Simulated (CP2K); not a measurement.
Two runs for the C K edge of fluorocyclopropane. Run A: CP2K XAS_TDP, all-electron GAPW, PBEh(45%), aug-cc-pVDZ, TDA, no relativity. Run B differs in one setting.

First lines with a strength over 0.0015. A:

```tsv
atom	energy (eV)	states	strength, one atom
C2 (bonded to 2 C, F and H)	285.42	1	0.0488
	286.43	1	0.0115
	287.24	1	0.0017
	287.31	1	0.0457
	288.48	2	0.0107
C3 (bonded to 2 C and 2 H), 2 alike	284.20	1	0.0090
	284.50	1	0.0130
	284.91	1	0.0163
	285.32	1	0.0041
	285.52	1	0.0197
```

B:

```tsv
atom	energy (eV)	states	strength, one atom
C2 (bonded to 2 C, F and H)	291.67	1	0.0477
	292.68	1	0.0113
	293.48	1	0.0017
	293.56	1	0.0448
	294.73	2	0.0105
C3 (bonded to 2 C and 2 H), 2 alike	290.30	1	0.0088
	290.60	1	0.0127
	291.01	1	0.0159
	291.42	1	0.0040
	291.62	1	0.0193
```

Question: Which was it: scalar relativity switched on, the basis, GW2X switched on, the functional?

GW2X switched on. GW2X shifts an atom's lines together and keeps their spacings. Against PBEh(45%) in aug-cc-pVDZ, the leading lines move by +6.25 eV (C2, to 291.67) and +6.10 eV (C3, to 290.30).

Measured cost of the runs behind these results (CP2K, core-level spectrum, PBEh(45%), all-electron, C3H5F, 9 atoms, basis aug-cc-pVDZ): 2 runs, 17 to 35 s each, on 2 threads of Arm Neoverse V1, shared host.

[Banner, clock and machine lines of the logs are left out without a mark of their own.]

[Logs are printed without paths, hosts, clocks, repeated set-up lines and the standing remarks that a program may print on its own settings, such as how far it seeks lower states.]

[Hosts, paths, dates, database ids (printed as entryN), source tags and the programs' standing remarks are cut or masked in the printed files.]
